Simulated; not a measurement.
# Li2S/CaF2: short-period superlattices, part 4 of 5

Aim: gap, minibands and decay constants of Li2S/CaF2 superlattices of several periods. The crystals are Li2S fluorite(111) and CaF2 fluorite(111), on a common net of side 3.967 Å (-1.8 % and +1.8 % against typed lattice constants near PBE's). Layer spacings come from each crystal relaxed along the normal on that net, and the joins take bond lengths estimated from both crystals. The stacks are then relaxed. The first steps treat the bulk crystals alone. LDA has lattice constants of its own, so the true strain differs.

LDA DFT, plane waves, PAW files (the session's first sound run).

So far, gap on path (eV): step 3 (band edges, strain -0.0175, crystal Li2S fluorite(111)) 3.10; step 5 (band edges, strain 0.0182, crystal CaF2 fluorite(111)) 7.05; step 7 (band edges of the superlattice, atomic layers of each crystal 9×9, k-mesh 8×8×2) 3.29.

## Step 10: Band edges of the superlattice, atomic layers of each crystal 6×3, k-mesh 8×8×4

Another period, with its own band edges.

File input.yaml:

```yaml
crystal:
  lattice:
    - [3.967, 0.0, 0.0]
    - [-1.9835, 3.4355227768, 0.0]
    - [0.0, 0.0, 9.3359459742]
  atoms:
    - { symbol: Li, position: [0.0, 0.0, 0.0742510645] }
    - { symbol: S, position: [0.3333333333, 0.6666666667, 0.0998302252] }
    - { symbol: Li, position: [0.6666666667, 0.3333333333, 0.1711320387] }
    - { symbol: Li, position: [0.3333333333, 0.6666666667, 0.3424722637] }
    - { symbol: S, position: [0.6666666667, 0.3333333333, 0.4137740772] }
    - { symbol: Li, position: [0.0, 0.0, 0.439353238] }
    - { symbol: F, position: [0.6666666667, 0.3333333333, 0.7102304391] }
    - { symbol: Ca, position: [0.0, 0.0, 0.7568021512] }
    - { symbol: F, position: [0.3333333333, 0.6666666667, 0.8033738634] }
kpoints:
  mp_grid: { grid: [8, 8, 4] }
  band_path: { path: [VBM, CBM], npoints: 24 }
scf:
  occupations: { method: fixed }
  max_iter: 120
hamiltonian:
  xc: lda
output:
  eigenvalues: true
  write_potential: true
  write_density: true
  volumetric_format: npy
```

The run is started by

```sh
> dft run input.yaml --threads 4 --pin off --max-ram 10240MiB --backend cpu --events-out ev --progress --plain --runs-dir out
```

Numbers of over 12 decimals in the logs are rounded to 6 here.

Log:

```text
[...]
Crystal: 9 atoms, lattice volume = 127.237 Å³
Basis set: ecut = 420 eV, 2527 PW (Γ)
Bands: 33, of which v1, the nominal top of the filled ones, is band 24 counted from 1 (23 counted from 0)
Symmetry: 12 space group operations
[...]
k-points: 35 of 256
[...]
SCF iter   1: F=—  HF=-5917.397647 eV  |F-HF|=—  |Δ(HF+E_count)|=         —  Δρ=1.22e-2  dr2=1.38e-1  ethr=1.77e-3  ⟨swp⟩=4.4  Hψ=4380  notcnv=0  defer=186
[...]
SCF iter   7: F=-5917.342670 eV  HF=-5917.342670 eV  |F-HF|=1.39e-8  |Δ(HF+E_count)|=   2.77e-8  Δρ=4.35e-6  dr2=3.33e-8  ethr=2.08e-10  ⟨swp⟩=11.9  Hψ=6160  notcnv=0
SCF 1 converged in 7 iterations: F = -5917.342670 eV  dr2 = 3.33e-8
[...]
SCF converged after 7 iterations
Free energy (F): -5917.342670 eV
[...]
Internal energy: -5917.342670 eV  (E = F + TS)
E sigma→0 (E₀):  -5917.342670 eV
Fermi energy:    3.670931 eV
[...]
--- Band table (eV; the first three rows and the last of 35) ---
  k-point 0: bands = [... 20 lower, 2.4829, 2.9232, 2.9232, 3.6012, 7.0048, 8.7743, 8.7743, 8.8027, ... 5 higher]
  k-point 1: bands = [... 20 lower, 2.5116, 2.9081, 2.9081, 3.4164, 7.2662, 8.5277, 8.7228, 8.7228, ... 5 higher]
  k-point 2: bands = [... 20 lower, 2.5408, 2.8912, 2.8912, 3.2237, 7.6796, 8.0804, 8.7045, 8.7045, ... 5 higher]
  k-point 34: bands = [... 20 lower, 1.8265, 2.2493, 3.0343, 3.2898, 7.3826, 7.7194, 9.1601, 9.3570, ... 5 higher]
```

Elapsed: 2.4 s, on 4 threads of AMD EPYC 9R45, shared host; peak memory 0.53 GiB.

This step gave:

```yaml
gap_on_the_k_mesh: 2.915 eV
gap_on_path: 2.915 eV, by band count; negative where bands overlap
edge_places_on_path: 0, 0.6048 1/A along the path
```

The electronic bands at the labelled points (eV, zero at the Fermi level (highest filled level under fixed occupations); v1 is the highest filled band, c1 the lowest empty one):

```csv
point,v4,v3,v2,v1,c1,c2,c3,c4
VBM,-1.49,-1.19,-1.06,0.00,3.88,4.90,4.99,5.69
halfway,-1.82,-1.30,-1.04,-0.09,3.44,4.38,5.37,5.74
CBM,-1.88,-1.40,-0.79,-0.30,2.91,4.47,5.40,5.54
```

The searched edges give 2.91 eV, as on the mesh.

For the gap on path, step 7 gave 3.29 eV; this run, with 9 atoms and atomic layers of each crystal 6×3, gives 2.91 eV.

## Step 11: Minibands and complex bands along the stacking, atomic layers of each crystal 6×3, k-mesh 8×8×4

This step: LDA DFT, plane waves, PAW files; complex bands by layer matching along the plane's normal.

The whole cell is now the period, so open channels are minibands and Im kz is the decay through the stack.

Changes to input.yaml since step 10:

```diff
@@ -17,3 +17,2 @@
   mp_grid: { grid: [8, 8, 4] }
-  band_path: { path: [VBM, CBM], npoints: 24 }
 scf:
@@ -25,4 +24,6 @@
   eigenvalues: true
-  write_potential: true
-  write_density: true
-  volumetric_format: npy
+  transmission:
+    leads: [[0, 0]]
+    kpoints: [[0.0, 0.0], [-0.5, 0.0]]
+    e_range: [-1.5, 4.41]
+    de: 0.08
```

Log:

```text
[...]
Crystal: 9 atoms, lattice volume = 127.237 Å³
Basis set: ecut = 420 eV, 2527 PW (Γ)
Bands: 33, of which v1, the nominal top of the filled ones, is band 24 counted from 1 (23 counted from 0)
Symmetry: 12 space group operations
[...]
k-points: 35 of 256
[...]
SCF iter   1: F=—  HF=-5917.397647 eV  |F-HF|=—  |Δ(HF+E_count)|=         —  Δρ=1.22e-2  dr2=1.38e-1  ethr=1.77e-3  ⟨swp⟩=4.4  Hψ=4380  notcnv=0  defer=186
[...]
SCF iter   7: F=-5917.342670 eV  HF=-5917.342670 eV  |F-HF|=1.39e-8  |Δ(HF+E_count)|=   2.77e-8  Δρ=4.35e-6  dr2=3.33e-8  ethr=2.08e-10  ⟨swp⟩=11.9  Hψ=6160  notcnv=0
SCF 1 converged in 7 iterations: F = -5917.342670 eV  dr2 = 3.33e-8
[...]
transmission: 13 of 26 steps passed
transmission: 26 of 26 steps passed
SCF converged after 7 iterations
Free energy (F): -5917.342670 eV
[...]
Internal energy: -5917.342670 eV  (E = F + TS)
E sigma→0 (E₀):  -5917.342670 eV
Fermi energy:    3.670931 eV
[...]
--- Band table (eV; the first three rows and the last of 35) ---
  k-point 0: bands = [... 20 lower, 2.4829, 2.9232, 2.9232, 3.6012, 7.0048, 8.7743, 8.7743, 8.8027, ... 5 higher]
  k-point 1: bands = [... 20 lower, 2.5116, 2.9081, 2.9081, 3.4164, 7.2662, 8.5277, 8.7228, 8.7228, ... 5 higher]
  k-point 2: bands = [... 20 lower, 2.5408, 2.8912, 2.8912, 3.2237, 7.6796, 8.0804, 8.7045, 8.7045, ... 5 higher]
  k-point 34: bands = [... 20 lower, 1.8265, 2.2493, 3.0343, 3.2898, 7.3826, 7.7194, 9.1601, 9.3570, ... 5 higher]
--- Transmission ---
  basis      : 121 plane waves across, 13 finite elements along
  points     : 2, as listed
[...]
crystal 0  : F2Ca1Li4S2, at the sites [0, 0], period 9.3359 Å: whole cells are its period
[...]
channels       : 0.000000e0 a spin
[...]
slowest decay  : 0.2748 /Å at (0.0000, 0.0000)
```

The job ended after 3.2 s (4 threads; peak memory 0.6 GiB; 10 s of CPU time).

Numbers from this step:

- decay constant at the filling level, zone centre: 0.2748 Å⁻¹
- decay constant at the filling level, slowest listed point: 0.2748 Å⁻¹

Lower lead, k parallel (0, 0); values up to 1.5 1/Å, a degenerate pair printed once or twice; energies at which all values exceed this have no row. The Im kz of the slowest decaying states by energy, zero at the highest filled level on the SCF mesh:

```csv
energy (eV),decay 1 (Å⁻¹),decay 2 (Å⁻¹),decay 3 (Å⁻¹),decay 4 (Å⁻¹)
-1.500,0.205,0.222,0.962,1.28
-1.020,0.198,0.224,1.05,1.26
-0.460,0.0374,0.474,1.07,1.25
0.020,0.102,0.643,1.06,1.27
0.500,0.219,0.720,1.04,1.39
0.980,0.261,0.756,1.01,1.27
1.460,0.275,0.766,0.975,1.15
2.020,0.267,0.756,0.928,1.06
2.500,0.237,0.734,0.883,0.996
2.980,0.171,0.700,0.834,0.934
3.460,0.655,0.780,0.869,1.22
4.020,0.0180,0.587,0.715,0.777
```

Lower lead, k parallel (-0.5, 0); values up to 1.5 1/Å, a degenerate pair printed once or twice; energies at which all values exceed this have no row. The Im kz of the slowest decaying states by energy, zero at the highest filled level on the SCF mesh:

```csv
energy (eV),decay 1 (Å⁻¹),decay 2 (Å⁻¹),decay 3 (Å⁻¹),decay 4 (Å⁻¹)
-1.5000,0.115,0.150,0.471,1.15
-1.2600,0.216,0.310,0.458,1.15
-1.0200,0.216,0.443,0.470,1.11
-0.7800,0.108,0.439,0.575,1.02
-0.4600,0.290,0.478,0.689,0.962
-0.2200,0.229,0.374,0.775,1.06
0.0200,0.384,0.888,1.09,1.44
0.2600,0.412,1.11,1.17,1.44
0.5000,0.427,0.903,1.11,1.43
0.7400,0.435,0.850,1.11,1.42
0.9800,0.439,0.819,1.10,1.41
1.2200,0.438,0.798,1.10,1.39
1.4600,0.434,0.780,1.09,1.37
1.7800,0.422,0.758,1.09,1.34
2.0200,0.408,0.742,1.09,1.31
2.2600,0.389,0.727,1.10,1.27
2.5000,0.361,0.710,1.12,1.21
2.7400,0.315,0.693,1.13,1.17
2.9800,0.419,0.675,1.04,1.23
3.2200,0.115,0.457,0.656,0.952
3.4600,0.133,0.486,0.635,0.867
3.7800,0.0785,0.540,0.606,0.738
4.0200,0.581,0.609,1.33,1.40
4.2600,0.554,0.577,1.29,1.42
```

At the listed wavevectors the last open channel is at -0.14 eV and the next at +2.98 eV on the grid. At +1.46 eV, the grid energy nearest the filling level (the middle of the gap on the SCF mesh), the slowest state at the listed wavevectors decays with κ = 0.275 Å⁻¹, its amplitude falling by e over 3.6 Å.

## Step 12: Relaxation, stack Li2S 3 / CaF2 12, atomic layers of each crystal 3×12

This step: LDA DFT, plane waves, PAW files.

System of this step: Li2S (3) / CaF2 (12). The cell holds 15 atoms: 2 Li, 1 S, 8 F and 4 Ca. Its edges and angles: a = 3.967 Å, b = 3.967 Å, c = 15.097 Å, α = 82.5°, β = 97.5°, γ = 120.0°. Regions: 0: Li2S, 3 atoms (2 Li and 1 S); 1: CaF2, 12 atoms (8 F and 4 Ca). The structure's axis is c.

The stack is relaxed at a fixed cell, since the spacings at the joins were only estimated. The total length stays as laid.

File input.yaml:

```yaml
crystal:
  lattice:
    - [3.967, 0.0, 0.0]
    - [-1.9835, 3.4355227768, 0.0]
    - [-1.9835, 1.1451742589, 14.9227179774]
  atoms:
    - { symbol: Li, position: [0.0, 0.0, 0.0] }
    - { symbol: S, position: [0.3511136184, 0.6488863816, 0.0533408551] }
    - { symbol: Li, position: [0.7022272368, 0.2977727632, 0.1066817103] }
    - { symbol: F, position: [0.4044235708, 0.5955764292, 0.2132707124] }
    - { symbol: Ca, position: [0.7529450147, 0.2470549853, 0.2588350441] }
    - { symbol: F, position: [0.1014664586, -0.1014664586, 0.3043993758] }
    - { symbol: F, position: [0.8032033024, 0.1967966976, 0.4096099071] }
    - { symbol: Ca, position: [0.1517247463, -0.1517247463, 0.4551742388] }
    - { symbol: F, position: [0.5002461902, 0.4997538098, 0.5007385705] }
    - { symbol: F, position: [0.2019830339, -0.2019830339, 0.6059491018] }
    - { symbol: Ca, position: [0.5505044778, 0.4494955222, 0.6515134335] }
    - { symbol: F, position: [0.8990259217, 0.1009740783, 0.6970777651] }
    - { symbol: F, position: [0.6007627655, 0.3992372345, 0.8022882965] }
    - { symbol: Ca, position: [0.9492842094, 0.0507157906, 0.8478526281] }
    - { symbol: F, position: [0.2978056533, -0.2978056533, 0.8934169598] }
kpoints:
  mp_grid: { grid: [8, 8, 2] }
scf:
  occupations: { method: fixed }
  max_iter: 120
hamiltonian:
  xc: lda
output:
  eigenvalues: false
  forces: true
relax:
  f_tol: 0.02
  max_steps: 40
```

Log:

```text
[...]
- { symbol: Ca, position: [0.153968, -0.153968, 0.461902] }
    - { symbol: F, position: [0.499640, 0.500360, 0.498919] }
    - { symbol: F, position: [0.202588, -0.202588, 0.607767] }
    - { symbol: Ca, position: [0.548261, 0.451739, 0.644785] }
    - { symbol: F, position: [0.894173, 0.105827, 0.682523] }
    - { symbol: F, position: [0.596424, 0.403576, 0.789282] }
    - { symbol: Ca, position: [0.941992, 0.058008, 0.825984] }
    - { symbol: F, position: [0.286456, -0.286456, 0.859379] }
[...]
[key lines of the parts left out:]
SCF converged after 4 iterations
Free energy (F): -14740.234855 eV
Fermi energy:    4.967567 eV
```

The job ended after 12 s (4 threads; peak memory 0.9 GiB; 47 s of CPU time).

Relaxation path:

```csv
step,energy less that of the first step (eV),largest force component (eV/Å)
1,0.0000,2.6774
2,-1.3774,1.4159
3,-2.2345,0.4492
4,-2.3647,0.4738
5,-2.4012,0.2385
6,-2.4060,0.0192
7,-2.4060,0.0190
```

The atoms that moved most (Å):

```csv
atom,dx,dy,dz,length
F15,0.000,0.000,-0.508,0.508
F4,0.000,0.000,0.508,0.508
Li1,0.000,0.000,0.473,0.473
Li3,0.000,0.000,-0.473,0.473
Ca14,0.000,0.000,-0.326,0.326
Ca5,0.000,0.000,0.326,0.326
F12,0.000,0.000,-0.217,0.217
F7,0.000,0.000,0.217,0.217
```

Final coordinates:

```cif
data_structure
_symmetry_space_group_name_H-M 'P 1'
_symmetry_Int_Tables_number 1
_cell_length_a 3.9670
_cell_length_b 3.9670
_cell_length_c 15.0975
_cell_angle_alpha 82.451
_cell_angle_beta 97.549
_cell_angle_gamma 120.000
_cell_volume 203.38
loop_
_atom_site_label
_atom_site_type_symbol
_atom_site_fract_x
_atom_site_fract_y
_atom_site_fract_z
_atom_site_occupancy
Li1 Li 0.01057 0.98943 0.03171 1
S2 S 0.35111 0.64889 0.05334 1
Li3 Li 0.69166 0.30834 0.07497 1
F4 F 0.41577 0.58423 0.24731 1
Ca5 Ca 0.76024 0.23976 0.28070 1
F6 F 0.10580 0.89420 0.31740 1
F7 F 0.80806 0.19194 0.42416 1
Ca8 Ca 0.15397 0.84603 0.46190 1
F9 F 0.49964 0.50036 0.49892 1
F10 F 0.20259 0.79741 0.60777 1
Ca11 Ca 0.54826 0.45174 0.64478 1
F12 F 0.89417 0.10583 0.68252 1
F13 F 0.59642 0.40358 0.78928 1
Ca14 Ca 0.94199 0.05801 0.82598 1
F15 F 0.28646 0.71354 0.85938 1
```

The largest force component on a free atom ends at 0.019 eV/Å.

## Step 13: Band edges of the superlattice, atomic layers of each crystal 3×12, k-mesh 8×8×2

Another period, with its own band edges.

File input.yaml:

```yaml
crystal:
  lattice:
    - [3.967, 0.0, 0.0]
    - [-1.9835, 3.4355227768, 0.0]
    - [-1.9835, 1.1451742589, 14.9227179774]
  atoms:
    - { symbol: Li, position: [0.0105708402, -0.0105708402, 0.0317122445] }
    - { symbol: S, position: [0.3511144133, 0.6488855867, 0.0533432399] }
    - { symbol: Li, position: [0.6916579865, 0.3083420135, 0.0749742354] }
    - { symbol: F, position: [0.415772513, 0.584227487, 0.2473079477] }
    - { symbol: Ca, position: [0.7602368384, 0.2397631616, 0.280702187] }
    - { symbol: F, position: [0.1058044503, -0.1058044503, 0.3174048594] }
    - { symbol: F, position: [0.8080558809, 0.1919441191, 0.4241635487] }
    - { symbol: Ca, position: [0.1539682091, -0.1539682091, 0.4619016479] }
    - { symbol: F, position: [0.4996404935, 0.5003595065, 0.498919292] }
    - { symbol: F, position: [0.2025883331, -0.2025883331, 0.6077671878] }
    - { symbol: Ca, position: [0.5482606176, 0.4517393824, 0.6447848319] }
    - { symbol: F, position: [0.8941729457, 0.1058270543, 0.6825229311] }
    - { symbol: F, position: [0.5964243764, 0.4035756236, 0.7892816205] }
    - { symbol: Ca, position: [0.9419919883, 0.0580080117, 0.8259842928] }
    - { symbol: F, position: [0.2864563137, -0.2864563137, 0.8593785322] }
kpoints:
  mp_grid: { grid: [8, 8, 2] }
  band_path: { path: [VBM, CBM], npoints: 24 }
scf:
  occupations: { method: fixed }
  max_iter: 120
hamiltonian:
  xc: lda
output:
  eigenvalues: true
  write_potential: true
  write_density: true
  volumetric_format: npy
```

Log:

```text
[...]
Crystal: 15 atoms, lattice volume = 203.378 Å³
Basis set: ecut = 420 eV, 4021 PW (Γ)
Bands: 69, of which v1, the nominal top of the filled ones, is band 54 counted from 1 (53 counted from 0)
Symmetry: 4 space group operations
k-points: 42 of 128
[...]
--- Band table (eV; the first three rows and the last of 42) ---
  k-point 0: bands = [... 50 lower, 2.7069, 3.9190, 3.9190, 4.0924, 8.3593, 9.7462, 9.7462, 10.0223, ... 11 higher]
  k-point 1: bands = [... 50 lower, 2.7202, 3.9189, 3.9189, 4.0840, 8.3988, 9.7462, 9.7462, 9.8534, ... 11 higher]
  k-point 2: bands = [... 50 lower, 2.6902, 3.5644, 3.7385, 4.1912, 8.6341, 9.8869, 10.0387, 10.2407, ... 11 higher]
  k-point 41: bands = [... 50 lower, 2.7438, 2.8192, 2.9836, 4.8851, 8.2537, 9.7405, 10.5170, 10.7662, ... 11 higher]
[key lines of the parts left out:]
SCF converged after 9 iterations
Free energy (F): -14740.234855 eV
Fermi energy:    4.967374 eV
```

Wall time 16 s (4 threads); peak memory 0.9 GiB; 63 s of CPU time.

The searched edges give 3.26 eV, under the 3.28 eV of the mesh, which misses an edge.

## Step 14: Minibands and complex bands along the stacking, atomic layers of each crystal 3×12

This step: LDA DFT, plane waves, PAW files; complex bands by layer matching along the plane's normal.

The whole cell is now the period, so open channels are minibands and Im kz is the decay through the stack.

Changes to input.yaml since step 13:

```diff
@@ -23,3 +23,2 @@
   mp_grid: { grid: [8, 8, 2] }
-  band_path: { path: [VBM, CBM], npoints: 24 }
 scf:
@@ -31,4 +30,6 @@
   eigenvalues: true
-  write_potential: true
-  write_density: true
-  volumetric_format: npy
+  transmission:
+    leads: [[0, 0]]
+    kpoints: [[0.0, 0.0], [-0.5, 0.0]]
+    e_range: [-1.5, 4.76]
+    de: 0.09
```

Log:

```text
[...]
Crystal: 15 atoms, lattice volume = 203.378 Å³
Basis set: ecut = 420 eV, 4021 PW (Γ)
Bands: 69, of which v1, the nominal top of the filled ones, is band 54 counted from 1 (53 counted from 0)
Symmetry: 4 space group operations
k-points: 42 of 128
[...]
--- Transmission ---
  basis      : 121 plane waves across, 23 finite elements along
  points     : 2, as listed
[...]
channels       : 0.000000e0 a spin
    conductance    : none, crystal 0 has no channel at the energies, or these end too early or step too widely for 300 K: set another output.transmission.e_range or a lower de, or, where they end at an eighth of basis.ecutwfc, a higher one
    slowest decay  : 0.4085 /Å at (0.0000, 0.0000)
[key lines of the parts left out:]
SCF converged after 9 iterations
Free energy (F): -14740.234855 eV
Fermi energy:    4.967374 eV
```

The job ended after 8.1 s (4 threads; peak memory 0.89 GiB).

At +1.65 eV, the grid energy nearest the filling level (the middle of the gap on the SCF mesh), the slowest state at the listed wavevectors decays with κ = 0.408 Å⁻¹, its amplitude falling by e over 2.4 Å.

(Continued in part 5 of 5.)

[Logs are printed without paths, hosts, clocks, repeated set-up lines and the standing remarks that a program may print on its own settings, such as how far it seeks lower states.]

[Hosts, paths, dates, database ids (printed as entryN), source tags and the programs' standing remarks are cut or masked in the printed files.]
